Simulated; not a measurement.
# Cu (Fm-3m): electron–phonon coupling and resistivity, part 2 of 3

Wanted: the electron–phonon coupling λ, α²F(ω) and the phonon-limited resistivity of Cu (Fm-3m), on meshes from cheap to dear.

DFT PBE, scalar-relativistic, plane waves, PAW.

So far. Step 2 (Relaxing cell and atoms): The largest force is now zero by symmetry and the largest stress component 0.0076 GPa, small enough for phonons. The relaxed cell has a = 3.630 Å (conventional setting).

## 3. Coupling and resistivity: q 6×6×6, k 18×18×18, scattering 24×24×24

Phonons, couplings and the Boltzmann equation in one run.

input.yaml

```yaml
crystal:
  lattice:
    - [0.0, 1.8150328204, 1.8150328204]
    - [1.8150328204, 0.0, 1.8150328204]
    - [1.8150328204, 1.8150328204, 0.0]
  atoms:
    - { symbol: Cu, position: [0.0, 0.0, 0.0] }
kpoints:
  mp_grid: { grid: [18, 18, 18] }
hamiltonian:
  xc: pbe
scf:
  occupations: { method: methfessel_paxton, width: 0.2 }
output:
  eigenvalues: true
phonons:
  method: dfpt
  qmesh: [6, 6, 6]
  temperatures: { t_max: 1000, t_step: 50 }
  qpath:
    path:
      - [[0.0, 0.0, 0.0], [0.5, 0.0, 0.5], [0.625, 0.25, 0.625]]
      - [[0.375, 0.375, 0.75], [0.0, 0.0, 0.0], [0.5, 0.5, 0.5], [0.5, 0.25, 0.75], [0.5, 0.0, 0.5]]
    npoints: 10
  electrical_resistivity:
    mesh: [24, 24, 24]
    temperatures: [20.0, 50.0, 80.0, 100.0, 150.0, 200.0, 273.0, 300.0, 400.0, 500.0, 600.0, 800.0]
  superconductivity: { mesh: [24, 24, 24] }
```

On the command line:

```console
dft run input.yaml --threads 4 --pin off --max-ram 12288MiB --backend cpu --events-out ev --progress --plain --runs-dir out
```

Numbers of over 12 decimals in the logs are rounded to 6 here.

The program printed:

```text
[...]
Crystal: 1 atoms, lattice volume = 11.959 Å³
Basis set: ecut = 420 eV, 259 PW (Γ), exchange–correlation on 36×36×36 points (8 copies of the dense FFT grid, shifted against one another)
Bands: 14, of which v1, the nominal top of the filled ones, is band 10 counted from 1 (9 counted from 0)
Symmetry: 48 space group operations
k-points: 195 of 5832
[...]
SCF iter   1: F=—  HF=-6625.174385 eV  |F-HF|=—  |Δ(HF+E_count)|=         —  Δρ=1.27e-3  dr2=1.01e-4  ethr=1.77e-3  ⟨swp⟩=4.9  Hψ=13171  notcnv=0
[...]
SCF iter   6: F=-6625.174508 eV  HF=-6625.174508 eV  |F-HF|=1.82e-12  |Δ(HF+E_count)|=  2.30e-10  S|Δr|=    0.00e0  Δρ=2.95e-8  dr2=3.80e-14  ethr=1.00e-12  ⟨swp⟩=5.8  Hψ=11584  notcnv=0
SCF 1 converged in 6 iterations: F = -6625.174508 eV  dr2 = 3.80e-14
[...]
NSCF: frozen V_eff on 195 k-points
[...]
DFPT response loops at q = (0, 0, 0) (fractional): preconditioner auto → Kerker (q_TF=auto, 2.947 Å⁻¹) (partly filled bands, converged f_vac=0.000); β = 1.00, the filter's whole step (`scf.mixing.beta` (0.50) is not read by the response loops under this deck's `scf.mixing.preconditioner`; to damp them name `kerker` or `kerker_dos`, under which they read `scf.mixing.beta`, and type it under 1.00, their step now; both keys bind the ground state too); Broyden in place of MSR1
[...]
SCF iter   1: F=—  HF=-6625.174385 eV  |F-HF|=—  |Δ(HF+E_count)|=         —  Δρ=1.27e-3  dr2=1.01e-4  ethr=1.77e-3  ⟨swp⟩=4.9  Hψ=13171  notcnv=0
[...]
SCF iter   6: F=-6625.174508 eV  HF=-6625.174508 eV  |F-HF|=9.09e-13  |Δ(HF+E_count)|=  2.30e-10  S|Δr|=    0.00e0  Δρ=2.95e-8  dr2=3.79e-14  ethr=1.00e-12  ⟨swp⟩=3.1  Hψ=6932  notcnv=0
SCF 2 converged in 6 iterations: F = -6625.174508 eV  dr2 = 3.79e-14
[...]
SCF converged after 6 iterations
Stability not checked: this state was not tested for a lower state beside it, because cold or Methfessel-Paxton smearing, or corrected tetrahedra, fill the levels in a way that the test cannot read (fill_not_monotonic; see scf.lower_state_search)
Free energy (F): -6625.174508 eV
[...]
Internal energy: -6625.174494 eV  (E = F + TS)
E sigma→0 (E₀):  -6625.174505 eV
Entropy (-TS):   -0.000014 eV (-0.014 meV/atom)
Fermi energy:    16.478323 eV
[...]
--- Band table (eV; the first three rows and the last of 195) ---
  k-point 0: bands = [... 6 lower, 13.5424, 13.5424, 14.3599, 14.3599, 39.0064, 41.4116, 41.4116, 41.4116]
  k-point 1: bands = [... 6 lower, 13.5637, 13.5637, 14.3515, 14.3515, 38.3146, 40.1200, 41.0494, 41.0494]
  k-point 2: bands = [... 6 lower, 13.6190, 13.6190, 14.3343, 14.3343, 35.8329, 39.6242, 40.3855, 40.3855]
  k-point 194: bands = [... 6 lower, 13.2451, 14.3431, 15.0681, 21.8779, 23.4249, 24.5480, 25.3953, 42.8902]
--- Phonons (Γ-DFPT): 1 representative perturbation + reference (Σ response iterations 5) ---
  ASR residual: 9.077e-6 → 0.000e0 eV/Å²; symmetrization residual: 8.185e-12 eV/Å²
  ASR residual per site (eV/Å²): 9.08e-6
  Γ frequencies (cm⁻¹): 0.00 0.00 0.00
--- Phonons (arbitrary-q DFPT): 16 irreducible q on the 6×6×6 mesh ---
  q = [0.0000, 0.0000, 0.0000] (star 1, of the zone-centre solve; hermiticity 5.96e-8, symmetrization 9.02e-7): 0.00 0.00 0.00
  q = [0.0000, 0.0000, 0.1667] (star 8, 1 solved perturbation on 3078 of 5832 k-point pairs; hermiticity 1.63e-12, symmetrization 2.68e-12): 56.14 56.14 130.05
[...]
q = [0.0000, 0.1667, 0.1667] (star 6, 2 solved perturbations in 2529 linear systems a pass and spin channel, the states on 1629 of 5832 k-point pairs; hermiticity 1.06e-12, symmetrization 1.29e-12): 85.23 85.23 127.88
[...]
q = [0.1667, 0.3333, -0.5000] (star 24, 3 solved perturbations on 3078 of 5832 k-point pairs; hermiticity 1.93e-10, symmetrization 4.82e-14): 135.41 165.61 215.43
[...]
sum rule: each row above includes the acoustic sum rule's correction from the zone centre's row sums; it moved no ω² by more than (0.20 cm⁻¹)²
  mesh force constants: q→R imaginary residual 0.00e0; ASR residual 9.077e-6 → 0.000e0 eV/Å²; symmetrization residual 1.776e-15 eV/Å²
  interpolated dispersion: 62 rows × 3 modes
  density of states and harmonic sums: on the 30×30×30 q-mesh, interpolated from the force constants of a 6×6×6 supercell (no non-analytic term)
  largest difference from the sums on the solved wave vectors: F 3.82e-3 eV, S 5.01e-6 and C_V 1.19e-6 eV/K
  zero-point energy: 0.029978 eV/cell   skipped modes (ω ≤ 0): 3   left out of the sums: 3.70e-5 of the cell's modes: C_V's classical limit lies that fraction below 3 k_B per atom; for a crystal, a wire or a layer, F and S can be off by more, and a phonons.interpolated_qmesh denser along its periods is the remedy for the sampling
--- Electrical resistivity: potentials and phonons of a 6×6×6 supercell ---
  scattering by harmonic phonons alone, with no dipole-dipole term; scattering by other electrons, impurities, surfaces and spin disorder is left out, and so is spin–orbit coupling
  the resistivity is that of a variational response, whose dependence on the energy is improved iteratively
  at the Fermi level of each mesh (of a tensor a third of its trace):
           mesh   spin    states/(eV spin)  plasma energy (eV)         λ      λ_tr    ħω_log (meV)
       24×24×24                     0.1535              8.8810    0.1265    0.1306          17.924
       12×12×12                     0.1546              8.8417    0.1243    0.1352          17.940
          6×6×6                     0.1663              9.2756    0.1276    0.1566          18.225
  resistivity on the deck's mesh, µΩ·cm:
     T (K)       trace/3  mesh converged            xx            yy            zz    lowest order   relaxation time
     20.00     8.5183e-4             yes     8.5183e-4     8.5183e-4     8.5183e-4       2.2037e-3         1.7052e-3
     50.00     6.1382e-2             yes     6.1382e-2     6.1382e-2     6.1382e-2       9.8799e-2         6.3628e-2
     80.00     2.5101e-1             yes     2.5101e-1     2.5101e-1     2.5101e-1       3.0582e-1         2.3999e-1
    100.00     4.0416e-1             yes     4.0416e-1     4.0416e-1     4.0416e-1       4.5912e-1         3.8582e-1
    150.00     7.8403e-1             yes     7.8403e-1     7.8403e-1     7.8403e-1       8.3966e-1         7.5744e-1
    200.00      1.1431e0             yes      1.1431e0      1.1431e0      1.1431e0        1.2062e0          1.1119e0
    273.00      1.6440e0             yes      1.6440e0      1.6440e0      1.6440e0        1.7243e0          1.6063e0
    300.00      1.8253e0             yes      1.8253e0      1.8253e0      1.8253e0        1.9128e0          1.7851e0
    400.00      2.4869e0             yes      2.4869e0      2.4869e0      2.4869e0        2.6033e0          2.4369e0
    500.00      3.1399e0             yes      3.1399e0      3.1399e0      3.1399e0        3.2872e0          3.0798e0
    600.00      3.7884e0             yes      3.7884e0      3.7884e0      3.7884e0        3.9683e0          3.7182e0
    800.00      5.0780e0             yes      5.0780e0      5.0780e0      5.0780e0        5.3294e0          4.9881e0
  mean free path at 20 K (of a tensor a third of its trace): 100878 nm by what each carries, 79555 by the Fermi surface alone
  Hall coefficient in a weak field at 20 K (a third of the trace): -4.828e-11 m³/C (as a tensor it moves by 2.1 % between the two finest meshes); by each state's relaxation time: -5.216e-11 m³/C; by a constant relaxation time: -4.930e-11 m³/C
[...]
the resistivity times a path that all electrons share, by the Fermi surface of the deck's mesh alone (a third of the trace): 6.777e-16 Ω·m²
  not converged in the mesh (λ; λ_tr): between neighbouring meshes, the two finest first, λ moves by 1.73 % and 2.65 %, λ_tr by 3.53 % and 15.83 % and the resistivity by up to 1.32 % and 28.13 %; an estimate, no bound, puts it up to 8.5e-7 % above the Boltzmann equation's exact value after up to 7 iterations (at most 30 are made, fewer where the estimate is under 1.0e-6 % of each spin channel's own resistivity)
  vibrations of 216 cells: unjudged by the run; compare a larger repeat
  the changes of the potential over all sites missed a rigid shift's by 0.00 % (the site terms' by 0.01 %)
  at the force constants' own smearing the fine mesh and the k-points of their solves give squared frequencies that differ by 1.9 % of the larger at the most, at (0, 0.1667, 0.1667)
--- Superconductivity: potentials and phonons of a 6×6×6 supercell ---
           mesh         λ    ħω_log (meV)  μ* declared at (meV)
       24×24×24    0.1265          17.924               19.881
       12×12×12    0.1243          17.940               19.831
          6×6×6    0.1276          18.225               19.925
  λ by the species' shares of the modes' patterns: Cu 0.1265
  with the Fermi level up to 30.1 meV (the hardest mode) off, states and modes as they are: density of states 0.1530 to 0.1555 /eV of one spin and cell, λ 0.1245 to 0.1287
  transition temperature on the deck's mesh (K), isotropic and anisotropic, restricted to the Fermi surface (FSR) and over the full bandwidth (FBW), and the last with the density of states resolved in a narrower window:
        μ*   McMillan   Allen–Dynes      iso. FSR      iso. FBW    aniso. FSR    aniso. FBW  narrow window
      0.08      0.000         0.000    none_found    none_found    none_found    none_found     none_found
      0.10      0.000         0.000    none_found    none_found    none_found    none_found     none_found
      0.12          -             -    none_found    none_found    none_found    none_found     none_found
      0.13          -             -    none_found    none_found    none_found    none_found     none_found
      0.14          -             -    none_found    none_found    none_found    none_found     none_found
      0.16          -             -    none_found    none_found    none_found    none_found     none_found
      0.20          -             -    none_found    none_found    none_found    none_found     none_found
  none_found: no transition down to 0.1 K
  isotope coefficients −∂ln Tc/∂ln M under μ* = 0.13, the force constants as they are, of the isotropic transitions restricted to the Fermi surface and over the full bandwidth: Cu - and -
  converged in the mesh: between neighbouring meshes, the two finest first, λ moves by 1.73 % and 2.65 % and the anisotropic transition temperature over the full bandwidth at μ* = 0.13 by nothing (neither mesh has one) and nothing (neither mesh has one); converged means that the two finest part by at most 2.00 % and 5.00 %
  vibrations of 216 cells: unjudged by the run; compare a larger repeat
[...]
```

Elapsed: 13 min, on 4 threads of Arm Neoverse V1, shared host; peak memory 6.7 GiB.

This step gave:

```yaml
zero_point_energy: 0.02998 eV/cell
share_of_imaginary_modes_in_the_plain_interpolation_between_solved_wavevectors: 0
highest_frequency_solved_or_plainly_interpolated: 241.5 cm⁻¹
debye_temperature_second_moment: 312 K
resistivity_at_300_k: 1.825 μΩ cm
coupling_constant_lambda: 0.1265
density_of_states_at_the_fermi_level: 0.1535 states/eV a spin and cell
log_mean_phonon_energy_omega_log: 17.92 meV
transport_coupling_constant_lambda_tr: 0.1306, 0.1306, 0.1306 (xx, yy, zz)
drude_plasma_energy: 8.881, 8.881, 8.881 eV (xx, yy, zz)
resistivity_times_mean_free_path: 6.777, 6.777, 6.777 × 10⁻¹⁶ Ω m² (xx, yy, zz)
second_moment_phonon_energy_omega: 19.88 meV
coupling_lambda_by_branch: 0.0455, 0.0478, 0.0333 (branches by rank of frequency)
```

Eliashberg function α²F against phonon energy; read off at these points:

```tsv
phonon energy (meV)	α²F	α²F tr
1.0	0	0
2.0	2.0e-4	0
3.0	6.3e-4	1.0e-4
4.0	0.00115	2.0e-4
5.0	0.00185	4.8e-4
6.0	0.00270	9.0e-4
7.0	0.00378	0.00168
8.0	0.00541	0.00316
9.0	0.00756	0.00564
10.0	0.0106	0.00983
11.0	0.0147	0.0159
12.0	0.0204	0.0244
13.0	0.0284	0.0366
14.0	0.0467	0.0640
15.0	0.0609	0.0892
16.0	0.0616	0.0855
17.0	0.0659	0.0860
18.0	0.0768	0.0951
19.0	0.0947	0.111
20.0	0.109	0.119
21.0	0.0615	0.0604
22.0	0.0641	0.0502
23.0	0.0635	0.0445
24.0	0.0547	0.0356
25.0	0.0183	0.0134
26.0	0.0701	0.0467
26.7	0.118	0.0812
27.0	0.117	0.0837
27.6	0.114	0.0905
28.0	0.0881	0.0737
29.0	0.0404	0.0372
```

By its own test the run is not converged in the mesh. λ = 0.127 and 1.82 μΩ cm at 300 K.

[end of part 2 of 3]

[Logs are printed without paths, hosts, clocks, repeated set-up lines and the standing remarks that a program may print on its own settings, such as how far it seeks lower states.]

[Hosts, paths, dates, database ids (printed as entryN), source tags and the programs' standing remarks are cut or masked in the printed files.]
